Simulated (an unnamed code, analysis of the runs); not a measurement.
# Scatterers in a linear Al chain, part 4 of 5

Aim: how strongly do single defects scatter electrons in this chain?

unnamed code; DFT LDA, plane waves, PAW; relaxation of a chain's period (the session's first sound run).

So far, conductance of the junction (G₀): step 5 (transmission, 15 atoms, spin none, defect H placed at the …) 1.53.

### Step 8. Transmission, 14 atoms, spin collinear, defect one Al replaced by Zr

This step: DFT LDA, plane waves, PAW; transmission of a junction in a chain (unnamed code).

The transmission is computed for this geometry, now with spin, unlike the transmission run before, since moments are present or seeded here.

File input.yaml:

```yaml
crystal:
  lattice:
    - [7.5, 0.0, 0.0]
    - [0.0, 7.5, 0.0]
    - [0.0, 0.0, 34.4256714006]
  atoms:
    - { symbol: Al, position: [0.5, 0.5, 0.0] }
    - { symbol: Al, position: [0.5, 0.5, 0.069411804] }
    - { symbol: Al, position: [0.5, 0.5, 0.138823608] }
    - { symbol: Al, position: [0.5, 0.5, 0.208235412] }
    - { symbol: Al, position: [0.5, 0.5, 0.2783326259], spin: -0.05 }
    - { symbol: Al, position: [0.5, 0.5, 0.3488485606], spin: -0.1 }
    - { symbol: Al, position: [0.5, 0.5, 0.4215597157] }
    - { symbol: Zr, position: [0.5, 0.5, 0.5], spin: 1.08 }
    - { symbol: Al, position: [0.5, 0.5, 0.5784402843] }
    - { symbol: Al, position: [0.5, 0.5, 0.6511514394], spin: -0.1 }
    - { symbol: Al, position: [0.5, 0.5, 0.7216673741], spin: -0.05 }
    - { symbol: Al, position: [0.5, 0.5, 0.791764588] }
    - { symbol: Al, position: [0.5, 0.5, 0.861176392] }
    - { symbol: Al, position: [0.5, 0.5, 0.930588196] }
magnetization:
  spin_polarized: true
kpoints:
  mp_grid: { grid: [1, 1, 4] }
scf:
  occupations: { method: fermi_dirac, width: 0.05 }
hamiltonian:
  xc: lda
output:
  transmission:
    e_range: [-2, 2]
    de: 0.035
    kmesh: [1, 1]
    reduced_basis: true
    leads: [[13, 0]]
  dos: { projected: true, e_range: [-4, 3] }
  write_potential: true
  write_density: true
  volumetric_format: npy
```

The run is started by

```bash
dft run input.yaml --threads 4 --pin off --max-ram 8192MiB --backend cpu --events-out ev --progress --plain --runs-dir out
```

Numbers of over 12 decimals in the logs are rounded to 6 here.

The log of the run:

```text
[...]
Crystal: 14 atoms, lattice volume = 1936.444 Å³
Basis set: ecut = 420 eV, 37843 PW (Γ)
Bands: 41, of which v1, the nominal top of the filled ones, is band 26 counted from 1 (25 counted from 0)
Symmetry: 16 space group operations
[...]
k-points: 3 of 4
[...]
Starting moments: Σ|m| = 1.38 μB on 5 of 14 sites
[...]
SCF iter   1: F=—  HF=-10713.354088 eV  |F-HF|=—  |Δ(HF+E_count)|=         —  Δρ=9.51e-3 (↑9.51e-3 ↓9.37e-3)  dr2=2.85e1  dr2_m=1.18e-1  M=-0.088 μB ∫|m|=0.448 μB  β_m=0.30  ethr=3.10e-3  ⟨swp⟩=8.0  Hψ=1292  notcnv=0
[...]
SCF iter  17: F=-10711.814339 eV  HF=-10711.814339 eV  |F-HF|=4.34e-8  |Δ(HF+E_count)|=   2.53e-8  Δρ=5.22e-7 (↑5.22e-7 ↓1.57e-7)  dr2=4.77e-8  dr2_m=1.33e-9  M=1.472 μB ∫|m|=5.395 μB  ethr=8.06e-11  ⟨swp⟩=3.8  Hψ=882  notcnv=0
SCF 1 converged in 17 iterations: F = -10711.814339 eV  dr2 = 4.77e-8
[...]
transmission: 86 of 516 steps passed
transmission: 129 of 516 steps passed
[...]
transmission: 516 of 516 steps passed
[...]
SCF converged after 17 iterations
Magnetization: 1.4720 μB (26.2360 up, 24.7640 down)
Absolute magnetization: 5.4002 μB (∫|ρ↑−ρ↓|, with the PAW one-centre terms)
[...]
Per-site moments (μB) at R_I (Å): [(-0.047986, 0.985689), (-0.014133, 0.985689), (0.045899, 0.985689), (0.039520, 0.985689), (-0.050674, 0.995422), (-0.096774, 1.001368), (0.018326, 1.032541), (1.079908, 1.113898), (0.018326, 1.032541), (-0.096774, 1.001368), (-0.050674, 0.995422), (0.039520, 0.985689), (0.045899, 0.985689), (-0.014133, 0.985689)]
Free energy (F): -10711.814339 eV
[...]
Internal energy: -10711.621436 eV  (E = F + TS)
E sigma→0 (E₀):  -10711.717888 eV
Entropy (-TS):   -0.192903 eV (-13.779 meV/atom)
Fermi energy:    -2.458588 eV
[...]
--- Band table (eV; the first three rows and the last of 6) ---
  k-point 0 ↑: bands = [... 22 lower, -2.7810, -2.6992, -2.6992, -2.4780, -2.4780, -2.4238, -2.2752, -2.1283, ... 11 higher]
  k-point 1 ↑: bands = [... 22 lower, -2.7803, -2.7110, -2.7110, -2.4469, -2.4469, -2.4238, -2.2752, -2.2439, ... 11 higher]
  k-point 2 ↑: bands = [... 22 lower, -2.7796, -2.7224, -2.7224, -2.4238, -2.3946, -2.3946, -2.3236, -2.3236, ... 11 higher]
  k-point 2 ↓: bands = [... 22 lower, -2.7152, -2.7152, -2.3722, -2.3722, -2.3059, -2.3059, -1.7864, -1.7864, ... 11 higher]
--- Transmission ---
  basis      : 497 plane waves across, 43 finite elements along
  points     : 1, standing for a mesh of 1 x 1
[...]
filled         : 13.9 meV over the level at which it is neutral
    channels       : 2.000000e0 up, 2.000000e0 down
[...]
junction   : crystal 0 to crystal 0, 0.50 to 32.53 Å
    transmission   : 4.895589e-1 up, 5.876363e-1 down
    error estimate : 3.871115e-4 up, 2.970759e-4 down from the reduction of the transverse basis, at the most 2.547541e-3 at -0.320000 eV
    conductance    : 8.6531e13 S/m² at 300 K (8.7696e13 on every other energy)
[...]
resistance     : 7.9042e-3 Ω µm² beyond half of each lead's own
```

The job ended after 61 s (4 threads of Intel Xeon Platinum 8488C (Sapphire Rapids), shared host; peak memory 2.6 GiB; 3.6 min of CPU time).

This step gave:

```yaml
energy_at_zero_smearing: -10711.7179 eV
total_moment: 1.472 μB
absolute_moment: 5.400 μB
transmission_at_the_energy_nearest_the_fermi_level_spin_up: 0.4896
transmission_at_the_energy_nearest_the_fermi_level_spin_down: 0.5876
channels_at_the_energy_nearest_the_fermi_level_spin_up: 2
channels_at_the_energy_nearest_the_fermi_level_spin_down: 2
step_of_the_lead_s_hamiltonian: 72.2 meV
conductance_of_the_junction: 0.6282 G₀
```

Transmission against energy, zero at the Fermi level:

| energy (eV) | spin up | spin down |
| --- | --- | --- |
| -2.000 | 0.743 | 0.542 |
| -1.895 | 0.798 | 0.591 |
| -1.790 | 0.866 | 0.642 |
| -1.685 | 0.941 | 0.695 |
| -1.615 | 0.983 | 0.731 |
| -1.545 | 1.000 | 0.767 |
| -1.510 | 0.991 | 0.786 |
| -1.405 | 0.852 | 0.842 |
| -1.335 | 0.648 | 0.858 |
| -1.300 | 0.516 | 0 |
| -1.195 | 0.0457 | 0 |
| -1.090 | 0 | 0 |
| -0.985 | 0 | 0 |
| -0.915 | 0 | 0 |
| -0.810 | 0 | 0 |
| -0.705 | 0 | 0 |
| -0.600 | 0 | 0 |
| -0.495 | 0 | 9.6e-6 |
| -0.390 | 0 | 0.0403 |
| -0.320 | 0 | 1.91 |
| -0.285 | 0.0162 | 1.34 |
| -0.215 | 0.0314 | 0.339 |
| -0.110 | 0.106 | 0.267 |
| -0.005 | 0.490 | 0.588 |
| 0.100 | 1.44 | 1.41 |
| 0.205 | 1.89 | 1.91 |
| 0.310 | 1.96 | 1.98 |
| 0.415 | 1.99 | 1.97 |
| 0.485 | 2.00 | 1.96 |
| 0.590 | 2.00 | 1.96 |
| 0.695 | 1.99 | 1.97 |
| 0.800 | 1.98 | 1.98 |
| 0.905 | 1.97 | 2.03 |
| 1.010 | 2.35 | 2.09 |
| 1.080 | 2.42 | 2.13 |
| 1.115 | 2.42 | 2.15 |
| 1.185 | 2.40 | 2.20 |
| 1.290 | 2.36 | 2.27 |
| 1.395 | 2.32 | 2.34 |
| 1.500 | 2.29 | 2.39 |
| 1.605 | 2.27 | 2.43 |
| 1.710 | 2.27 | 2.45 |
| 1.815 | 2.29 | 2.45 |
| 1.885 | 2.30 | 2.45 |

Table of open channels of the lead by energy, zero at the Fermi level:

| energy (eV) | spin up | spin down |
| --- | --- | --- |
| -2.000 | 1 | 1 |
| -1.895 | 1 | 1 |
| -1.790 | 1 | 1 |
| -1.685 | 1 | 1 |
| -1.615 | 1 | 1 |
| -1.510 | 1 | 1 |
| -1.405 | 1 | 1 |
| -1.300 | 1 | 0 |
| -1.195 | 1 | 0 |
| -1.090 | 0 | 0 |
| -0.985 | 0 | 0 |
| -0.915 | 0 | 0 |
| -0.810 | 0 | 0 |
| -0.705 | 0 | 0 |
| -0.600 | 0 | 0 |
| -0.495 | 0 | 2 |
| -0.390 | 0 | 2 |
| -0.285 | 2 | 2 |
| -0.215 | 2 | 2 |
| -0.110 | 2 | 2 |
| -0.005 | 2 | 2 |
| 0.100 | 2 | 2 |
| 0.205 | 2 | 2 |
| 0.310 | 2 | 2 |
| 0.415 | 2 | 2 |
| 0.485 | 2 | 2 |
| 0.590 | 2 | 2 |
| 0.695 | 2 | 2 |
| 0.800 | 2 | 3 |
| 0.905 | 2 | 3 |
| 1.010 | 3 | 3 |
| 1.115 | 3 | 3 |
| 1.185 | 3 | 3 |
| 1.290 | 3 | 3 |
| 1.395 | 3 | 3 |
| 1.500 | 3 | 3 |
| 1.605 | 3 | 3 |
| 1.710 | 3 | 3 |
| 1.815 | 3 | 3 |
| 1.885 | 3 | 3 |

Projected DOS an atom over height of the atomic layer and energy from the Fermi level. Layers: Al Al Al Al Al Al Al Zr Al Al Al Al Al Al (hydrogen named only where alone); broadened by a Gaussian of 0.15 eV, since few k-points sample the long cell.

Ten even steps from '_' (0.08 states/eV) to '@' (5.48 states/eV), each cell a mean:
```
..............**............
..::..........@@..........::
..............++............
............::==::..........
............::++::..........
..::..::::::::@@::::::::..::
::::::::::::..##..::::::::::
----------::..##..::--------
__________..::**::..________
____________..__..__________
____________________________
____________________________
____________________________
____________________________
____________________________
____________________________
____________________________
____________________________
____________________________
____________________________
____________________________
____________________________
```
Columns: height of the atomic layer (Å) from 0 to 32.0 (not evenly spaced); rows upwards: energy from the Fermi level (eV) from -3.98 to 1.47.

The conductance is 0.628 G₀, with 2 spin-up and 2 spin-down channels open in the lead. The lead's Hamiltonian steps by 72.2 meV, which the program calls too much for a lead. The largest term of the program's error estimate is 122 %.

### Step 9. Conductance and thermopower from T(E), 14 atoms

This step: Landauer integrals over the computed T(E), interpolated linearly between its energies (analysis of the runs above).

Numbers from this step:

* conductance at 300 K, interpolated from T(E): 0.6329 G₀
* thermopower at 300 K: -70.55 μV/K
* Lorenz number over L0: 0.9931
* spin polarisation of the transmission: -7.835 %

T(E) held rigid; rough near sharp steps of T(E). Conductance at 300 K against shift of the leads' level:

shift of the leads' level (eV), log10 conductance at 300 K (G₀) and a bar from the least value:
```
    -1.65       -0.1 #######################
    -1.55       -0.1 #######################
    -1.45       -0.1 #######################
    -1.40       -0.1 #######################
    -1.30       -0.4 ##################
    -1.20       -1.2 ######
    -0.45       -1.6 
    -0.35       -0.4 ##################
    -0.25       -0.4 ##################
    -0.20       -0.6 ##############
    -0.10       -0.6 ###############
     0.00       -0.2 #####################
     0.10        0.1 ##########################
     0.20        0.3 ############################
     0.30        0.3 #############################
     0.35        0.3 #############################
     0.45        0.3 #############################
     0.55        0.3 #############################
     0.65        0.3 #############################
     0.75        0.3 #############################
     0.85        0.3 #############################
     0.90        0.3 #############################
     1.00        0.3 #############################
     1.10        0.4 ##############################
     1.20        0.4 ##############################
     1.30        0.4 ##############################
     1.40        0.4 ##############################
     1.45        0.4 ##############################
     1.55        0.4 ##############################
     1.65        0.4 ##############################
```

T(E) held rigid; rough near sharp steps of T(E). Table of thermopower at 300 K by shift of the leads' level:

| shift of the leads' level (eV) | thermopower at 300 K (μV/K) |
| --- | --- |
| -1.65 | -4.55 |
| -1.60 | -3.37 |
| -1.50 | 1.19 |
| -1.45 | 5.90 |
| -1.35 | 45.3 |
| -1.30 | 92.2 |
| -1.20 | 181 |
| -1.15 | 287 |
| -0.45 | -337 |
| -0.35 | -82.4 |
| -0.30 | 7.45 |
| -0.20 | 62.0 |
| -0.15 | -4.89 |
| -0.05 | -75.0 |
| 0.00 | -70.6 |
| 0.05 | -55.0 |
| 0.15 | -20.6 |
| 0.20 | -10.0 |
| 0.30 | -1.72 |
| 0.35 | -0.673 |
| 0.45 | -0.117 |
| 0.50 | -0.0508 |
| 0.60 | 0.00779 |
| 0.65 | 0.0195 |
| 0.70 | -0.00672 |
| 0.80 | -0.476 |
| 0.85 | -1.09 |
| 0.95 | -5.58 |
| 1.00 | -5.79 |
| 1.10 | -1.62 |
| 1.15 | -0.878 |
| 1.20 | -0.594 |
| 1.30 | -0.423 |
| 1.35 | -0.391 |
| 1.45 | -0.352 |
| 1.50 | -0.338 |
| 1.60 | -0.308 |
| 1.65 | -0.288 |

The two levels move by half the bias each and T(E) is held rigid. Current from the zero-bias T(E) against bias:

| bias (V) | current from the zero-bias T(E) (μA) |
| --- | --- |
| 0.000 | 0 |
| 0.100 | 5.04 |
| 0.200 | 10.8 |
| 0.300 | 17.5 |
| 0.400 | 25.2 |
| 0.500 | 33.7 |
| 0.600 | 43.2 |
| 0.700 | 52.9 |
| 0.800 | 61.6 |
| 0.900 | 69.6 |
| 1.000 | 77.3 |
| 1.100 | 85.0 |
| 1.200 | 92.6 |
| 1.300 | 100 |
| 1.400 | 108 |
| 1.500 | 116 |
| 1.600 | 123 |
| 1.700 | 131 |
| 1.800 | 139 |
| 1.900 | 147 |
| 2.000 | 155 |

The thermopower is -70.6 μV/K. The Lorenz ratio is 0.99, where the Wiedemann-Franz law gives 1. Moving the level by up to 0.1 eV either way gives -75 to -36 μV/K.

(Part 4 of 5 ends here.)

[Logs are printed without paths, hosts, clocks, repeated set-up lines and the standing remarks that a program may print on its own settings, such as how far it seeks lower states.]

[Hosts, paths, dates, database ids (printed as entryN), source tags and the programs' standing remarks are cut or masked in the printed files.]
